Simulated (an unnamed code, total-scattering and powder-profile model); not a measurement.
# A powder scan of FeB2PbC2

Simulated profile: kinematic lines, pseudo-Voigt shape with a Gaussian part from the instrument and a Lorentzian part 0.9λ/(D cos θ) + 4ε tan θ from the sample; no absorption or asymmetry.

Set-up: Cu Kα1+Kα2 X-rays, λ = 1.5406 Å (Kα1); 5° to 70° in steps of 0.01°; instrument width H² = U tan²θ + V tan θ + W with U = 0.00735, V = -0.0022, W = 0.0115 deg²; strongest peak 10000 counts, Poisson noise, background 2 % of it at low angle. The phase is pure FeB2PbC2. A made-up structure: cell and coordinates come from a PBE relaxation of a made-up starting structure. Peaks picked from the smoothed scan:

```
2θ (°)  height  FWHM (°)
 9.565   100.0     0.199
19.196    66.4     0.208
28.958    13.3     0.231
36.070    26.6     0.235
37.396    71.5     0.245
38.949    15.0     0.237
41.162    28.6     0.253
46.890    34.4     0.273
49.257     1.3     0.245
54.103    12.5     0.292
59.997     2.7     0.323
62.530    10.8     0.337
64.824     7.5     0.327
65.689     3.7     0.299
68.282     8.3     0.334
```

Picked widths are read at half the prominence, so those of peaks with close neighbours or at the end of the range are artefacts. Each line has a Kα2 partner, which isn't picked apart here.

**Task.** Index the well-separated peaks and refine the cell.

On hexagonal axes (1/d² = 4(h² + hk + k²)/(3a²) + l²/c²) the peaks free of neighbours at other d are 9.565° = 001, 19.196° = 002, 28.958° = 003, 36.070° = 100, 37.396° = 101, 38.949° = 004, 41.162° = 102, 46.890° = 103, 54.103° = 104, 59.997° = 006, 62.530° = 105, 64.824° = 110, 65.689° = 111, 68.282° = 112. Least squares on the picked positions gives a = 2.8743 Å, c = 9.2434 Å, r.m.s. 0.0080° in 2θ. The other picked peaks are weak, overlap or lie at the end of the range, and are left out of the fit. Where Kα1 and Kα2 aren't resolved the maximum lies above the Kα1 position, which biases the cell low.

The simulation used a = 2.8747 Å, c = 9.2468 Å in P-6m2, with crystallites of 60 nm; 15 lines above 0.2 % of the strongest lie in the range and 15 maxima were picked. The fitted edges miss the true ones by up to 0.0034 Å.

In the true structure no condition holds for general hkl: the lattice is primitive. The space group sets no further condition on zones or rows. Absences alone leave P3, P-3, P312, P321, P3m1, P31m, P-31m, P-3m1, P6, P-6, P6/m, P622, P6mm, P-6m2, P-62m and P6/mmm; intensities must choose among them.

Cost of the run (unnamed code, cell relaxation, PBE, spin-polarised, FeB2PbC2, 6 atoms, k-mesh 10×10×4, cutoff 420 eV): 58 s of wall time on 4 threads of Arm Neoverse V2, shared host.

[Logs are printed without paths, hosts, clocks, repeated set-up lines and the standing remarks that a program may print on its own settings, such as how far it seeks lower states.]

[A formula made up here can match a known compound.]
